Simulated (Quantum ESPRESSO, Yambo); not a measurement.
# PtSe2 (1T monolayer): a self-consistent loop beyond G0W0, cycle by cycle, part 2 of 2

Wanted: G0W0 and self-consistent gaps of PtSe2 (1T monolayer).

Quantum ESPRESSO 7.5 and Yambo 5.3.0; PBE and many-body steps on it, plane waves. Known limits of the many-body steps: not at the basis limit; no spin polarisation; d states lean on the start; no spin-orbit coupling.

So far. Step 4 (G0W0): The gap on the mesh goes from 1.67 eV to 2.74 eV, a correction of +1.07 eV. Step 5 (evGW0, cycle 1): Against G0W0 in Yambo (6×6×1 mesh, 101 bands, screening to 95.2 eV, Godby-Needs plasmon pole), the gap moves by +0.177 eV.

## 6. evGW0, cycle 2

Level of this step: evGW0 on PBE, plane waves, norm-conserving pseudopotentials (Yambo).

The corrected levels of the last cycle go back in.

Contents of gw4.in:

```
HF_and_locXC
gw0
dyson
ppa
em1d
rim_cut
rim_w
RandQpts= 3000000
RandGvec= 100 RL
CUTGeo= "slab z"
RandGvecW= 9 RL
EXXRLvcs= 104 Ry
VXCRLvcs= 416 Ry
Chimod= "HARTREE"
% BndsRnXp
 1 | 101 |
%
NGsBlkXp= 7 Ry
% LongDrXp
 1 | 1 | 0 |
%
% GbndRnge
 1 | 101 |
%
DysSolver= "n"
ExtendOut
PPAPntXp= 27.21138 eV
% QPkrange
 1 | 7 | 25 | 38 |
%
GfnQPdb= "E < ./gw3_fix/ndb.QP"
```

Started as:

```
$ OMP_NUM_THREADS=2 mpirun -n 4 yambo -F gw4.in -J gw4,gw1_W -C gw4 > gw4.log
```

The log of the run:

```text
 Yambo, version 5.3.0

 [02] CORE Variables Setup
 =========================

  [... cell, symmetries and grids as in the set-up ...]

  [02.05] Energies & Occupations
  ==============================

  [X] === General ===
  [X] Electronic Temperature                        :  0.000000  0.000000 [eV K]
  [X] Bosonic    Temperature                        :  0.000000  0.000000 [eV K]
  [X] Finite Temperature mode                       : no
  [X] El. density                                   :  0.36106E+24 [cm-3]
[...]
Sx RL components                                 :  22149

  QP @ state[ 1 ] K range                          :   1   7
  QP @ state[ 1 ] b range                          :   25   38
  GF energies kind                                 : Perdew, Burke & Ernzerhof(X)+Perdew, Burke & Ernzerhof(C)+ E < ./gw2/ndb.QP + @E Fit+ E < ./gw3_fix/
  GF WF`s kind                                     : Perdew, Burke & Ernzerhof(X)+Perdew, Burke & Ernzerhof(C)
  Xs energies kind                                 : Perdew, Burke & Ernzerhof(X)+Perdew, Burke & Ernzerhof(C)
  Xs WF`s kind                                     : Perdew, Burke & Ernzerhof(X)+Perdew, Burke & Ernzerhof(C)

 [16] Game Over & Game summary
```

Numbers from this step:

* quasiparticle gap on the mesh: 2.944 eV
* gap of the density functional on the mesh: 1.671 eV
* k of the valence top: 0, 0, 0
* k of the conduction bottom: 0, 0.1667, 0
* least direct quasiparticle gap on the computed points: 2.965 eV

Against the cycle before, the gap moves by +0.026 eV.

The program's own table gives 3.221 eV, which is too large where the input levels are shifted: this version takes Σc at the unshifted level E₀, yet steps from the shifted one. The value above is the Newton step from E₀, E₀ + Z(Σc + Σx − Vxc), rebuilt from the printed columns.

## 7. evGW0, cycle 3

gw5.in, as its differences from gw4.in of step 6:

```diff
@@ -30,2 +30,2 @@
 %
-GfnQPdb= "E < ./gw3_fix/ndb.QP"
+GfnQPdb= "E < ./gw4_fix/ndb.QP"
```

Started as:

```
$ OMP_NUM_THREADS=2 mpirun -n 4 yambo -F gw5.in -J gw5,gw1_W -C gw5 > gw5.log
```

The log of the run:

```text
 Yambo, version 5.3.0

 [02] CORE Variables Setup
 =========================

  [... cell, symmetries and grids as in the set-up ...]

  [02.05] Energies & Occupations
  ==============================

  [X] === General ===
  [X] Electronic Temperature                        :  0.000000  0.000000 [eV K]
  [X] Bosonic    Temperature                        :  0.000000  0.000000 [eV K]
  [X] Finite Temperature mode                       : no
  [X] El. density                                   :  0.36106E+24 [cm-3]
[...]
Sx RL components                                 :  22149

  QP @ state[ 1 ] K range                          :   1   7
  QP @ state[ 1 ] b range                          :   25   38
  GF energies kind                                 : Perdew, Burke & Ernzerhof(X)+Perdew, Burke & Ernzerhof(C)+ E < ./gw2/ndb.QP + @E Fit+ E < ./gw3_fix/
  GF WF`s kind                                     : Perdew, Burke & Ernzerhof(X)+Perdew, Burke & Ernzerhof(C)
  Xs energies kind                                 : Perdew, Burke & Ernzerhof(X)+Perdew, Burke & Ernzerhof(C)
  Xs WF`s kind                                     : Perdew, Burke & Ernzerhof(X)+Perdew, Burke & Ernzerhof(C)

 [16] Game Over & Game summary
```

This step gave:

| Property | Result |
| --- | --- |
| quasiparticle gap on the mesh | 2.947 eV |
| gap of the density functional on the mesh | 1.671 eV |
| k of the valence top | 0, 0, 0 |
| k of the conduction bottom | 0, 0.1667, 0 |
| least direct quasiparticle gap on the computed points | 2.968 eV |

Against the cycle before, the gap moves by +0.004 eV.

The program's own table gives 3.230 eV, which is too large where the input levels are shifted: this version takes Σc at the unshifted level E₀, yet steps from the shifted one. The value above is the Newton step from E₀, E₀ + Z(Σc + Σx − Vxc), rebuilt from the printed columns.

## 8. evGW, cycle 1

This step: evGW on PBE, plane waves, norm-conserving pseudopotentials.

gw6.in, as its differences from gw5.in of step 7:

```diff
@@ -30,2 +30,3 @@
 %
-GfnQPdb= "E < ./gw4_fix/ndb.QP"
+GfnQPdb= "E < ./gw2/ndb.QP"
+XfnQPdb= "E < ./gw2/ndb.QP"
```

Started as:

```
$ OMP_NUM_THREADS=2 mpirun -n 4 yambo -F gw6.in -J gw6 -C gw6 > gw6.log
```

The log of the run:

```text
 Yambo, version 5.3.0

 [02] CORE Variables Setup
 =========================

  [... cell, symmetries and grids as in the set-up ...]

  [02.05] Energies & Occupations
  ==============================

  [X] === General ===
  [X] Electronic Temperature                        :  0.000000  0.000000 [eV K]
  [X] Bosonic    Temperature                        :  0.000000  0.000000 [eV K]
  [X] Finite Temperature mode                       : no
  [X] El. density                                   :  0.36106E+24 [cm-3]
[...]
Sx RL components                                 :  22149

  QP @ state[ 1 ] K range                          :   1   7
  QP @ state[ 1 ] b range                          :   25   38
  GF energies kind                                 : Perdew, Burke & Ernzerhof(X)+Perdew, Burke & Ernzerhof(C)+ E < ./gw2/ndb.QP + @E Fit
  GF WF`s kind                                     : Perdew, Burke & Ernzerhof(X)+Perdew, Burke & Ernzerhof(C)
  Xs energies kind                                 : Perdew, Burke & Ernzerhof(X)+Perdew, Burke & Ernzerhof(C)
  Xs WF`s kind                                     : Perdew, Burke & Ernzerhof(X)+Perdew, Burke & Ernzerhof(C)

 [18] Game Over & Game summary
```

This step gave:

| Property | Result |
| --- | --- |
| quasiparticle gap on the mesh | 3.053 eV |
| gap of the density functional on the mesh | 1.671 eV |
| k of the valence top | 0, 0, 0 |
| k of the conduction bottom | 0, 0.1667, 0 |
| least direct quasiparticle gap on the computed points | 3.079 eV |

Against G0W0 in Yambo (6×6×1 mesh, 101 bands, screening to 95.2 eV, Godby-Needs plasmon pole), the gap moves by +0.313 eV.

The program's own table gives 3.275 eV, which is too large where the input levels are shifted: this version takes Σc at the unshifted level E₀, yet steps from the shifted one. The value above is the Newton step from E₀, E₀ + Z(Σc + Σx − Vxc), rebuilt from the printed columns.

## 9. evGW, cycle 2

gw7.in, as its differences from gw6.in of step 8:

```diff
@@ -30,3 +30,3 @@
 %
-GfnQPdb= "E < ./gw2/ndb.QP"
-XfnQPdb= "E < ./gw2/ndb.QP"
+GfnQPdb= "E < ./gw6_fix/ndb.QP"
+XfnQPdb= "E < ./gw6_fix/ndb.QP"
```

Started as:

```
$ OMP_NUM_THREADS=2 mpirun -n 4 yambo -F gw7.in -J gw7 -C gw7 > gw7.log
```

The log of the run:

```text
 Yambo, version 5.3.0

 [02] CORE Variables Setup
 =========================

  [... cell, symmetries and grids as in the set-up ...]

  [02.05] Energies & Occupations
  ==============================

  [X] === General ===
  [X] Electronic Temperature                        :  0.000000  0.000000 [eV K]
  [X] Bosonic    Temperature                        :  0.000000  0.000000 [eV K]
  [X] Finite Temperature mode                       : no
  [X] El. density                                   :  0.36106E+24 [cm-3]
[...]
Sx RL components                                 :  22149

  QP @ state[ 1 ] K range                          :   1   7
  QP @ state[ 1 ] b range                          :   25   38
  GF energies kind                                 : Perdew, Burke & Ernzerhof(X)+Perdew, Burke & Ernzerhof(C)+ E < ./gw2/ndb.QP + @E Fit+ E < ./gw6_fix/
  GF WF`s kind                                     : Perdew, Burke & Ernzerhof(X)+Perdew, Burke & Ernzerhof(C)
  Xs energies kind                                 : Perdew, Burke & Ernzerhof(X)+Perdew, Burke & Ernzerhof(C)
  Xs WF`s kind                                     : Perdew, Burke & Ernzerhof(X)+Perdew, Burke & Ernzerhof(C)

 [18] Game Over & Game summary
```

Numbers from this step:

```
quasiparticle gap on the mesh                         : 3.131 eV
gap of the density functional on the mesh             : 1.671 eV
k of the valence top                                  : 0, 0, 0
k of the conduction bottom                            : 0, 0.1667, 0
least direct quasiparticle gap on the computed points : 3.160 eV
```

Against the cycle before, the gap moves by +0.078 eV.

The program's own table gives 3.403 eV, which is too large where the input levels are shifted: this version takes Σc at the unshifted level E₀, yet steps from the shifted one. The value above is the Newton step from E₀, E₀ + Z(Σc + Σx − Vxc), rebuilt from the printed columns.

## 10. evGW, cycle 3

gw8.in, as its differences from gw7.in of step 9:

```diff
@@ -30,3 +30,3 @@
 %
-GfnQPdb= "E < ./gw6_fix/ndb.QP"
-XfnQPdb= "E < ./gw6_fix/ndb.QP"
+GfnQPdb= "E < ./gw7_fix/ndb.QP"
+XfnQPdb= "E < ./gw7_fix/ndb.QP"
```

Started as:

```
$ OMP_NUM_THREADS=2 mpirun -n 4 yambo -F gw8.in -J gw8 -C gw8 > gw8.log
```

The log of the run:

```text
 Yambo, version 5.3.0

 [02] CORE Variables Setup
 =========================

  [... cell, symmetries and grids as in the set-up ...]

  [02.05] Energies & Occupations
  ==============================

  [X] === General ===
  [X] Electronic Temperature                        :  0.000000  0.000000 [eV K]
  [X] Bosonic    Temperature                        :  0.000000  0.000000 [eV K]
  [X] Finite Temperature mode                       : no
  [X] El. density                                   :  0.36106E+24 [cm-3]
[...]
Sx RL components                                 :  22149

  QP @ state[ 1 ] K range                          :   1   7
  QP @ state[ 1 ] b range                          :   25   38
  GF energies kind                                 : Perdew, Burke & Ernzerhof(X)+Perdew, Burke & Ernzerhof(C)+ E < ./gw2/ndb.QP + @E Fit+ E < ./gw6_fix/
  GF WF`s kind                                     : Perdew, Burke & Ernzerhof(X)+Perdew, Burke & Ernzerhof(C)
  Xs energies kind                                 : Perdew, Burke & Ernzerhof(X)+Perdew, Burke & Ernzerhof(C)
  Xs WF`s kind                                     : Perdew, Burke & Ernzerhof(X)+Perdew, Burke & Ernzerhof(C)

 [18] Game Over & Game summary
```

This step gave:

```yaml
quasiparticle_gap_on_the_mesh: 3.152 eV
gap_of_the_density_functional_on_the_mesh: 1.671 eV
k_of_the_valence_top: 0, 0, 0
k_of_the_conduction_bottom: 0, 0.1667, 0
least_direct_quasiparticle_gap_on_the_computed_points: 3.182 eV
```

Against the cycle before, the gap moves by +0.021 eV.

The program's own table gives 3.435 eV, which is too large where the input levels are shifted: this version takes Σc at the unshifted level E₀, yet steps from the shifted one. The value above is the Newton step from E₀, E₀ + Z(Σc + Σx − Vxc), rebuilt from the printed columns.

## 11. evGW, cycle 4

gw9.in, as its differences from gw8.in of step 10:

```diff
@@ -30,3 +30,3 @@
 %
-GfnQPdb= "E < ./gw7_fix/ndb.QP"
-XfnQPdb= "E < ./gw7_fix/ndb.QP"
+GfnQPdb= "E < ./gw8_fix/ndb.QP"
+XfnQPdb= "E < ./gw8_fix/ndb.QP"
```

Started as:

```
$ OMP_NUM_THREADS=2 mpirun -n 4 yambo -F gw9.in -J gw9 -C gw9 > gw9.log
```

The log of the run:

```text
 Yambo, version 5.3.0

 [02] CORE Variables Setup
 =========================

  [... cell, symmetries and grids as in the set-up ...]

  [02.05] Energies & Occupations
  ==============================

  [X] === General ===
  [X] Electronic Temperature                        :  0.000000  0.000000 [eV K]
  [X] Bosonic    Temperature                        :  0.000000  0.000000 [eV K]
  [X] Finite Temperature mode                       : no
  [X] El. density                                   :  0.36106E+24 [cm-3]
[...]
Sx RL components                                 :  22149

  QP @ state[ 1 ] K range                          :   1   7
  QP @ state[ 1 ] b range                          :   25   38
  GF energies kind                                 : Perdew, Burke & Ernzerhof(X)+Perdew, Burke & Ernzerhof(C)+ E < ./gw2/ndb.QP + @E Fit+ E < ./gw6_fix/
  GF WF`s kind                                     : Perdew, Burke & Ernzerhof(X)+Perdew, Burke & Ernzerhof(C)
  Xs energies kind                                 : Perdew, Burke & Ernzerhof(X)+Perdew, Burke & Ernzerhof(C)
  Xs WF`s kind                                     : Perdew, Burke & Ernzerhof(X)+Perdew, Burke & Ernzerhof(C)

 [18] Game Over & Game summary
```

This step gave:

```
quasiparticle gap on the mesh                         : 3.158 eV
gap of the density functional on the mesh             : 1.671 eV
k of the valence top                                  : 0, 0, 0
k of the conduction bottom                            : 0, 0.1667, 0
least direct quasiparticle gap on the computed points : 3.189 eV
```

Against the cycle before, the gap moves by +0.006 eV.

The program's own table gives 3.444 eV, which is too large where the input levels are shifted: this version takes Σc at the unshifted level E₀, yet steps from the shifted one. The value above is the Newton step from E₀, E₀ + Z(Σc + Σx − Vxc), rebuilt from the printed columns.

## 12. Side by side

```tsv
run	mesh	bands	screening cutoff (eV)	DFT gap (eV)	gap on the mesh (eV)	direct (eV)
G0W0	6×6×1	101	95.2	1.671	2.741	2.765
evGW0, cycle 1	6×6×1	101	95.2	1.671	2.918	2.939
evGW0, cycle 2	6×6×1	101	95.2	1.671	2.944	2.965
evGW0, cycle 3	6×6×1	101	95.2	1.671	2.947	2.968
evGW, cycle 1	6×6×1	101	95.2	1.671	3.053	3.079
evGW, cycle 2	6×6×1	101	95.2	1.671	3.131	3.160
evGW, cycle 3	6×6×1	101	95.2	1.671	3.152	3.182
evGW, cycle 4	6×6×1	101	95.2	1.671	3.158	3.189
```

## 13. Results

- G0W0: 2.741 eV
- evGW0, cycle 1: 2.918 eV
- evGW0, cycle 2: 2.944 eV
- evGW0, cycle 3: 2.947 eV
- evGW, cycle 1: 3.053 eV
- evGW, cycle 2: 3.131 eV
- evGW, cycle 3: 3.152 eV
- evGW, cycle 4: 3.158 eV
- known limits: not at the basis limit; no spin polarisation; d states lean on the start; no spin-orbit coupling

evGW0 ends at 2.95 eV, +0.21 eV from G0W0, after 3 cycles; the last moved the gap by 0.004 eV. evGW ends at 3.16 eV, +0.42 eV from G0W0, after 4 cycles; the last moved the gap by 0.006 eV. Against experiment, by evGW, cycle 4: the gap of 3.16 eV lies +1.26 eV from the measured 1.9 ± 0.05 eV (electronic, 8.5 K, on bilayer graphene on SiC(0001), 2023); the gap of 3.16 eV lies +1.16 eV from the measured 2 ± 0.1 eV (electronic, 77 K, on HOPG, 2021); the gap of 3.16 eV lies +1.21 eV from the measured 1.95 ± 0.05 eV (electronic, on bilayer graphene on SiC(0001), 2023). The computed sheet is free-standing; a substrate or cover screens it further and lowers both gap and binding, while the exciton line moves little. These are gaps on the mesh, at modest bands and cutoff. The calculation has static nuclei and no excitons; a measured gap holds zero-point and thermal motion, which mostly lowers it. Bands and cutoff are finite, so the gap is not at the basis limit. The miss can reach some tenths of an eV and take either sign; the mesh is an error of its own. A denser mesh or path gives a starting gap of 1.40 eV: the GW mesh misses a band edge, so its gaps are not the fundamental one. The runs have no spin polarisation. For a closed low-spin shell that is the natural state; where a d or f shell is open it is a constraint, and the gap is then not the crystal's own. With d states at the gap, one-shot GW leans hard on its start. The many-body steps are scalar-relativistic: spin-orbit coupling is not in them.

[Paths, hosts, dates, memory and timing lines, banners, echoed tables and standing remarks are left out of the program output.]

[Logs are printed without paths, hosts, clocks, repeated set-up lines and the standing remarks that a program may print on its own settings, such as how far it seeks lower states.]

[Runs of the session that timed out or met a known fault of the program may be left out.]

[Hosts, paths, dates, database ids (printed as entryN), source tags and the programs' standing remarks are cut or masked in the printed files.]
